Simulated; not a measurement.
# What other settings do to the phonons of CsZnH3 (model cell, started as cubic perovskite with Zn in the octahedra), part 2 of 2

Wanted: the effect of changed and faulty phonon settings on CsZnH3 (model cell, started as cubic perovskite with Zn in the octahedra).

DFT r2SCAN, scalar-relativistic, plane waves, PAW; PAW set soft_1.

So far, highest frequency on the path or at a solved wavevector (cm⁻¹): step 3 (response at finite wavevector) 975.

The structure was built from a prototype and need not be the compound's stable phase.

## Step 4: Test: SCF threshold 0.001 eV

The change under test: SCF threshold 0.001 eV. Left out, the threshold of a response run is 1e-10 eV or tighter, since second derivatives need a tighter ground state than energies do; the typed value is looser. Against the base run the input also has a cap on SCF iterations.

Contents of input.yaml:

```yaml
crystal:
  lattice:
    - [4.0907575584, 0.0, 0.0]
    - [0.0, 4.0907575584, 0.0]
    - [0.0, 0.0, 4.0907575584]
  atoms:
    - { symbol: Cs, position: [0.0, 0.0, 0.0] }
    - { symbol: Zn, position: [0.5, 0.5, 0.5] }
    - { symbol: H, position: [0.5, 0.5, 0.0] }
    - { symbol: H, position: [0.5, 0.0, 0.5] }
    - { symbol: H, position: [0.0, 0.5, 0.5] }
kpoints:
  mp_grid: { grid: [12, 12, 12] }
hamiltonian:
  xc: r2scan
  pseudopotentials: { kind: paw, paw: { folder: soft_1 } }
scf:
  occupations: { method: methfessel_paxton, width: 0.2 }
  max_iter: 90
  convergence: { dr2_threshold: 0.001 }
output:
  eigenvalues: true
phonons:
  method: dfpt
  qmesh: [2, 2, 2]
  temperatures: { t_max: 1000, t_step: 50 }
  qpath:
    path:
      - [[0.0, 0.0, 0.0], [0.0, 0.5, 0.0], [0.5, 0.5, 0.0], [0.0, 0.0, 0.0], [0.5, 0.5, 0.5], [0.0, 0.5, 0.0]]
      - [[0.5, 0.5, 0.5], [0.5, 0.5, 0.0]]
    npoints: 10
```

Run with:

```
$ dft run input.yaml --threads 4 --pin off --max-ram 16384MiB --backend cpu --events-out ev --progress --plain --runs-dir out
```

Numbers of over 12 decimals in the logs are rounded to 6 here.

The log of the run:

```text
Engine: dft, aarch64-unknown-linux-gnu
Pseudopotentials: kind: paw
Pseudopotential: Cs, paw, valence charge 9, recommended cutoff 500 eV (meta_gga), soft_1/Cs.paw
Pseudopotential: Zn, paw, valence charge 12, recommended cutoff 500 eV (meta_gga), soft_1/Zn.paw
Pseudopotential: H, paw, valence charge 1, recommended cutoff 500 eV (meta_gga), soft_1/H.paw
Functional definition: r2SCAN
  parameter k0 = 0.174
  parameter k1 = 0.065
  parameter a1 = 4.9479
  exchange = r2scan_x(k0 = k0, k1 = k1, a1 = a1)
  correlation = r2scan_c
Crystal: 5 atoms, lattice volume = 68.456 Å³
Basis set: ecut = 500 eV, 1743 PW (Γ), exchange–correlation on 180×180×180 points (216 copies of the dense FFT grid, shifted against one another)
Bands: 17, of which v1, the nominal top of the filled ones, is band 12 counted from 1 (11 counted from 0)
Symmetry: 48 space group operations
k-points: 518 of 1728 (irreducible under 2 space group operations, time reversal used)
Non-local potential: Cs, projectors of the file, l = 0: 3, l = 1: 2, l = 2: 2, l = 3: 2
Non-local potential: Zn, projectors of the file, l = 0: 2, l = 1: 2, l = 2: 3, l = 3: 1
Non-local potential: H, projectors of the file, l = 0: 2, l = 1: 1
PAW form: soft (Blöchl's): semilocal exchange-correlation on the pseudo side does not see the compensation charge
PAW frozen core: Cs, regenerated for the run's functional (the file was generated under x = pbe(κ = 0.804, μ = 0.219515), c = pbe(β = 0.066725))
PAW frozen core: Zn, regenerated for the run's functional (the file was generated under x = pbe(κ = 0.804, μ = 0.219515), c = pbe(β = 0.066725))
PAW one-centre angular grid: Cs, 302 points (default); XC on 160 Gauss nodes
PAW one-centre angular grid: Zn, 590 points (default); XC on 160 Gauss nodes
PAW one-centre angular grid: H, 302 points (default); XC on 160 Gauss nodes
Initial density: superposition of atomic densities (chi_scale 0.1, normalization cell, long waves kept (reshape's long-wave potential 0.00 eV rms))
Initial wavefunctions: pseudopotential atomic-orbital guess
Functional: x = r2scan, c = r2scan; τ floored in thin density (d = 2e-4 eV/Å³)
SCF iter   1: F=—  HF=-9061.077616 eV  |F-HF|=—  |Δ(HF+E_count)|=         —  Δρ=9.85e-2  dr2=6.14e0  dr2_τ=1.70e-2  ethr=3.10e-3  ⟨swp⟩=5.1  Hψ=49835  notcnv=0
preconditioner: auto → Kerker (q_TF=auto, 2.291 Å⁻¹)  [metal: Δε(μ)=0.068 eV  Ē_g=11.451 eV  σ=0.200 eV  W_gap=0.28  n_scr=18 (ndim 8)  ℏωp=22.0 eV  f_vac=0.001  D(μ)=0.42/eV (n_scr^D=0)]
SCF iter   2: F=—  HF=-9059.848787 eV  |F-HF|=—  |Δ(HF+E_count)|=    1.23e0  S|Δr|=    0.00e0  Δρ=4.14e-2  dr2=9.12e-1  dr2_τ=1.07e-2  ethr=3.10e-3  ⟨swp⟩=4.2  Hψ=23675  notcnv=0  defer=478
SCF iter   3: F=—  HF=-9059.551033 eV  |F-HF|=—  |Δ(HF+E_count)|=   2.98e-1  S|Δr|=    0.00e0  Δρ=1.96e-2  dr2=4.10e-1  dr2_τ=2.28e-3  ethr=3.10e-3  ⟨swp⟩=2.0  Hψ=19179  notcnv=0  defer=491
SCF iter   4: F=—  HF=-9059.520884 eV  |F-HF|=—  |Δ(HF+E_count)|=   3.01e-2  S|Δr|=    0.00e0  Δρ=1.02e-2  dr2=3.54e-2  dr2_τ=3.80e-4  ethr=1.71e-3  ⟨swp⟩=2.0  Hψ=18655  notcnv=0  defer=487
SCF iter   5: F=—  HF=-9059.537860 eV  |F-HF|=—  |Δ(HF+E_count)|=   1.70e-2  S|Δr|=    0.00e0  Δρ=3.35e-3  dr2=4.49e-3  dr2_τ=2.93e-5  ethr=1.47e-4  ⟨swp⟩=2.0  Hψ=17551  notcnv=0  defer=481
SCF iter   6: F=—  HF=-9059.537330 eV  |F-HF|=—  |Δ(HF+E_count)|=   5.30e-4  S|Δr|=    0.00e0  Δρ=9.31e-4  dr2=4.78e-4  dr2_τ=4.02e-6  ethr=1.87e-5  ⟨swp⟩=2.2  Hψ=13162  notcnv=0  defer=481
SCF iter   7: F=—  HF=-9059.537356 eV  |F-HF|=—  |Δ(HF+E_count)|=   2.64e-5  S|Δr|=    0.00e0  Δρ=5.83e-4  dr2=1.56e-4  dr2_τ=2.35e-7  ethr=1.99e-6  ⟨swp⟩=14.1  Hψ=87507  notcnv=0
SCF iter   8: F=-9059.537304 eV  HF=-9059.537305 eV  |F-HF|=1.00e-6  |Δ(HF+E_count)|=   5.08e-5  S|Δr|=    0.00e0  Δρ=4.46e-5  dr2=1.70e-6  dr2_τ=2.81e-8  ethr=6.51e-7  ⟨swp⟩=11.5  Hψ=80313  notcnv=0
SCF 1 converged in 8 iterations: F = -9059.537304 eV  dr2 = 1.70e-6
[...]
k-points: 84 of 1728
[...]
SCF 2 converged in 2 iterations: F = -9059.537306 eV  dr2 = 5.27e-7
phonons: the bands overlap, so this run is a metal and interpolates without the dipole-dipole term. If the crystal is really an insulator or semiconductor, its LO-TO splitting is missing
DFPT response loops at Γ: preconditioner auto → Kerker (q_TF=auto, 2.291 Å⁻¹) (partly filled bands, converged f_vac=0.001); β = 1.00, the filter's whole step (`scf.mixing.beta` (0.50) is not read by the response loops under this deck's `scf.mixing.preconditioner`; to damp them name `kerker` or `kerker_dos`, under which they read `scf.mixing.beta`, and type it under 1.00, their step now; both keys bind the ground state too); Broyden in place of MSR1
NSCF: frozen V_eff on 84 k-points
WARN: eigensolver did not converge in 6 slots of this pass, the one above among them; of largest residual over every band (k=39): 1 band(s) unlocked (lowest unlocked band 16, counted from 0; max residual 2.10e-4 eV among the unlocked bands, 2.10e-4 eV over every band); of lowest unlocked band (k=10): band 16
NSCF: frozen V_eff on 686 k-points
DFPT response loops at q = (0, 0, -0.5) (fractional): mixed as the last ones told, above
```

Run time: 8 min. Hardware: 4 threads of Arm Neoverse V1, shared host; peak memory 4 GiB.

The run was cut off at the time limit after its SCF cycle had converged; no result of it is taken.

The fault put into the input: an SCF threshold too loose for phonons.

## Step 5: Test: cold smearing 0.2 eV

The change under test: cold smearing 0.2 eV. Smearing changes how the states near the Fermi level or the gap screen a displacement.

Changes to input.yaml since step 4:

```diff
@@ -17,5 +17,3 @@
 scf:
-  occupations: { method: methfessel_paxton, width: 0.2 }
-  max_iter: 90
-  convergence: { dr2_threshold: 0.001 }
+  occupations: { method: cold, width: 0.2 }
 output:
```

The log of the run:

```text
Engine: dft, aarch64-unknown-linux-gnu
Pseudopotentials: kind: paw
Pseudopotential: Cs, paw, valence charge 9, recommended cutoff 500 eV (meta_gga), soft_1/Cs.paw
Pseudopotential: Zn, paw, valence charge 12, recommended cutoff 500 eV (meta_gga), soft_1/Zn.paw
Pseudopotential: H, paw, valence charge 1, recommended cutoff 500 eV (meta_gga), soft_1/H.paw
Functional definition: r2SCAN
  parameter k0 = 0.174
  parameter k1 = 0.065
  parameter a1 = 4.9479
  exchange = r2scan_x(k0 = k0, k1 = k1, a1 = a1)
  correlation = r2scan_c
Crystal: 5 atoms, lattice volume = 68.456 Å³
Basis set: ecut = 500 eV, 1743 PW (Γ), exchange–correlation on 180×180×180 points (216 copies of the dense FFT grid, shifted against one another)
Bands: 17, of which v1, the nominal top of the filled ones, is band 12 counted from 1 (11 counted from 0)
Symmetry: 48 space group operations
k-points: 518 of 1728 (irreducible under 2 space group operations, time reversal used)
Non-local potential: Cs, projectors of the file, l = 0: 3, l = 1: 2, l = 2: 2, l = 3: 2
Non-local potential: Zn, projectors of the file, l = 0: 2, l = 1: 2, l = 2: 3, l = 3: 1
Non-local potential: H, projectors of the file, l = 0: 2, l = 1: 1
PAW form: soft (Blöchl's): semilocal exchange-correlation on the pseudo side does not see the compensation charge
PAW frozen core: Cs, regenerated for the run's functional (the file was generated under x = pbe(κ = 0.804, μ = 0.219515), c = pbe(β = 0.066725))
PAW frozen core: Zn, regenerated for the run's functional (the file was generated under x = pbe(κ = 0.804, μ = 0.219515), c = pbe(β = 0.066725))
PAW one-centre angular grid: Cs, 302 points (default); XC on 160 Gauss nodes
PAW one-centre angular grid: Zn, 590 points (default); XC on 160 Gauss nodes
PAW one-centre angular grid: H, 302 points (default); XC on 160 Gauss nodes
Initial density: superposition of atomic densities (chi_scale 0.1, normalization cell, long waves kept (reshape's long-wave potential 0.00 eV rms))
Initial wavefunctions: pseudopotential atomic-orbital guess
Functional: x = r2scan, c = r2scan; τ floored in thin density (d = 2e-4 eV/Å³)
SCF iter   1: F=—  HF=-9061.075557 eV  |F-HF|=—  |Δ(HF+E_count)|=         —  Δρ=9.86e-2  dr2=6.15e0  dr2_τ=1.70e-2  ethr=3.10e-3  ⟨swp⟩=5.1  Hψ=49818  notcnv=0
preconditioner: auto → Kerker (q_TF=auto, 2.291 Å⁻¹)  [metal: Δε(μ)=0.068 eV  Ē_g=11.451 eV  σ=0.200 eV  W_gap=0.22  n_scr=18 (ndim 8)  ℏωp=22.0 eV  f_vac=0.001  D(μ)=0.54/eV (n_scr^D=0)]
SCF iter   2: F=—  HF=-9059.847877 eV  |F-HF|=—  |Δ(HF+E_count)|=    1.23e0  S|Δr|=    0.00e0  Δρ=4.15e-2  dr2=9.14e-1  dr2_τ=1.07e-2  ethr=3.10e-3  ⟨swp⟩=4.2  Hψ=23718  notcnv=0  defer=481
SCF iter   3: F=—  HF=-9059.549113 eV  |F-HF|=—  |Δ(HF+E_count)|=   2.99e-1  S|Δr|=    0.00e0  Δρ=1.96e-2  dr2=4.10e-1  dr2_τ=2.28e-3  ethr=3.10e-3  ⟨swp⟩=2.0  Hψ=19179  notcnv=0  defer=491
SCF iter   4: F=—  HF=-9059.519191 eV  |F-HF|=—  |Δ(HF+E_count)|=   2.99e-2  S|Δr|=    0.00e0  Δρ=1.02e-2  dr2=3.52e-2  dr2_τ=3.79e-4  ethr=1.71e-3  ⟨swp⟩=2.0  Hψ=18647  notcnv=0  defer=491
SCF iter   5: F=—  HF=-9059.536126 eV  |F-HF|=—  |Δ(HF+E_count)|=   1.69e-2  S|Δr|=    0.00e0  Δρ=3.40e-3  dr2=4.60e-3  dr2_τ=2.92e-5  ethr=1.47e-4  ⟨swp⟩=2.0  Hψ=17553  notcnv=0  defer=487
SCF iter   6: F=—  HF=-9059.535568 eV  |F-HF|=—  |Δ(HF+E_count)|=   5.58e-4  S|Δr|=    0.00e0  Δρ=9.22e-4  dr2=4.71e-4  dr2_τ=4.09e-6  ethr=1.92e-5  ⟨swp⟩=2.3  Hψ=13351  notcnv=0  defer=487
SCF iter   7: F=—  HF=-9059.535600 eV  |F-HF|=—  |Δ(HF+E_count)|=   3.18e-5  S|Δr|=    0.00e0  Δρ=5.93e-4  dr2=1.60e-4  dr2_τ=2.30e-7  ethr=1.96e-6  ⟨swp⟩=2.0  Hψ=13238  notcnv=0  defer=487
SCF iter   8: F=—  HF=-9059.535548 eV  |F-HF|=—  |Δ(HF+E_count)|=   5.15e-5  S|Δr|=    0.00e0  Δρ=4.41e-5  dr2=1.70e-6  dr2_τ=2.71e-8  ethr=6.66e-7  ⟨swp⟩=2.0  Hψ=12108  notcnv=0  defer=487
SCF iter   9: F=—  HF=-9059.535549 eV  |F-HF|=—  |Δ(HF+E_count)|=   8.81e-7  S|Δr|=    0.00e0  Δρ=6.79e-6  dr2=2.40e-8  dr2_τ=1.61e-9  ethr=7.10e-9  ⟨swp⟩=2.1  Hψ=13907  notcnv=0  defer=487
SCF iter  10: F=—  HF=-9059.535549 eV  |F-HF|=—  |Δ(HF+E_count)|=   2.40e-8  S|Δr|=    0.00e0  Δρ=1.36e-6  dr2=6.81e-10  dr2_τ=2.09e-11  ethr=1.00e-10  ⟨swp⟩=2.0  Hψ=14024  notcnv=0  defer=487
SCF iter  11: F=—  HF=-9059.535549 eV  |F-HF|=—  |Δ(HF+E_count)|=  6.15e-10  S|Δr|=    0.00e0  Δρ=4.39e-7  dr2=7.36e-11  dr2_τ=1.03e-12  ethr=2.84e-12  ⟨swp⟩=2.0  Hψ=14025  notcnv=0  defer=487
SCF iter  12: F=-9059.535549 eV  HF=-9059.535549 eV  |F-HF|=0.00e0  |Δ(HF+E_count)|=  5.46e-12  S|Δr|=    0.00e0  Δρ=6.75e-8  dr2=2.21e-12  dr2_τ=4.43e-14  ethr=1.00e-12  ⟨swp⟩=11.0  Hψ=50571  notcnv=0
the search or the solves at the SCF's close may have found levels that the self-consistency loop had missed (the run counts none). By its estimate they hold under 1e-12 electrons; where the run keeps them, the occupations were computed again with them
SCF 1 converged in 12 iterations: F = -9059.535549 eV  dr2 = 2.21e-12
[...]
k-points: 84 of 1728
[...]
eigensolver tolerance schedule: the retry pair's looser diagonalisation over-reported the residual by 250020.32 of it (diagonalisation noise at an unbounded share of the residual, at the tolerance the schedule requests for it); recorded, not acted on — ethr = c·dr2/N_el stays at c = 1.0e-1
[...]
SCF 2 converged in 3 iterations: F = -9059.535550 eV  dr2 = 2.20e-12
phonons: the bands overlap, so this run is a metal and interpolates without the dipole-dipole term. If the crystal is really an insulator or semiconductor, its LO-TO splitting is missing
DFPT response loops at Γ: preconditioner auto → Kerker (q_TF=auto, 2.291 Å⁻¹) (partly filled bands, converged f_vac=0.001); β = 1.00, the filter's whole step (`scf.mixing.beta` (0.50) is not read by the response loops under this deck's `scf.mixing.preconditioner`; to damp them name `kerker` or `kerker_dos`, under which they read `scf.mixing.beta`, and type it under 1.00, their step now; both keys bind the ground state too); Broyden in place of MSR1
NSCF: frozen V_eff on 84 k-points
WARN: eigensolver did not converge in 6 slots of this pass, the one above among them; of largest residual over every band (k=10): 1 band(s) unlocked (lowest unlocked band 16, counted from 0; max residual 3.14e-4 eV among the unlocked bands, 3.14e-4 eV over every band); of lowest unlocked band (k=10): band 16
NSCF: frozen V_eff on 686 k-points
DFPT response loops at q = (0, 0, -0.5) (fractional): mixed as the last ones told, above
```

Run time: 8 min. Hardware: 4 threads; peak memory 4 GiB.

The run was cut off at the time limit after its SCF cycle had converged; no result of it is taken.

## Step 6: Summary of results

```
highest optical mode at the zone centre (no LO-TO term), base : 912 cm⁻¹
lowest optical zone-centre mode, base                         : -374 cm⁻¹
```

**Reading.** With SCF threshold 0.001 eV the run was stopped at its time limit after 478 s, which says nothing on the setting. With cold smearing 0.2 eV the run was stopped at its time limit after 478 s, which says nothing on the setting. The base run itself has imaginary modes: it ran to its end, but the structure is not a minimum. The q mesh stands for a supercell only 8.2 Å across, so branches between the solved wavevectors are rough. With no gap, or one that is small against the smearing, the frequencies hang on the k mesh and the smearing, most of all near Kohn anomalies. Spin-orbit coupling is left out, which can matter for the heavy elements here. A phonon run warned that its eigensolver left some bands unconverged in a pass. The starting cell was built on a prototype and not taken from a measurement, so the phase need not exist. These are harmonic frequencies at zero temperature: anharmonic shifts, linewidths and thermal expansion are left out.

[Logs are printed without paths, hosts, clocks, repeated set-up lines and the standing remarks that a program may print on its own settings, such as how far it seeks lower states.]

[Hosts, paths, dates, database ids (printed as entryN), source tags and the programs' standing remarks are cut or masked in the printed files.]
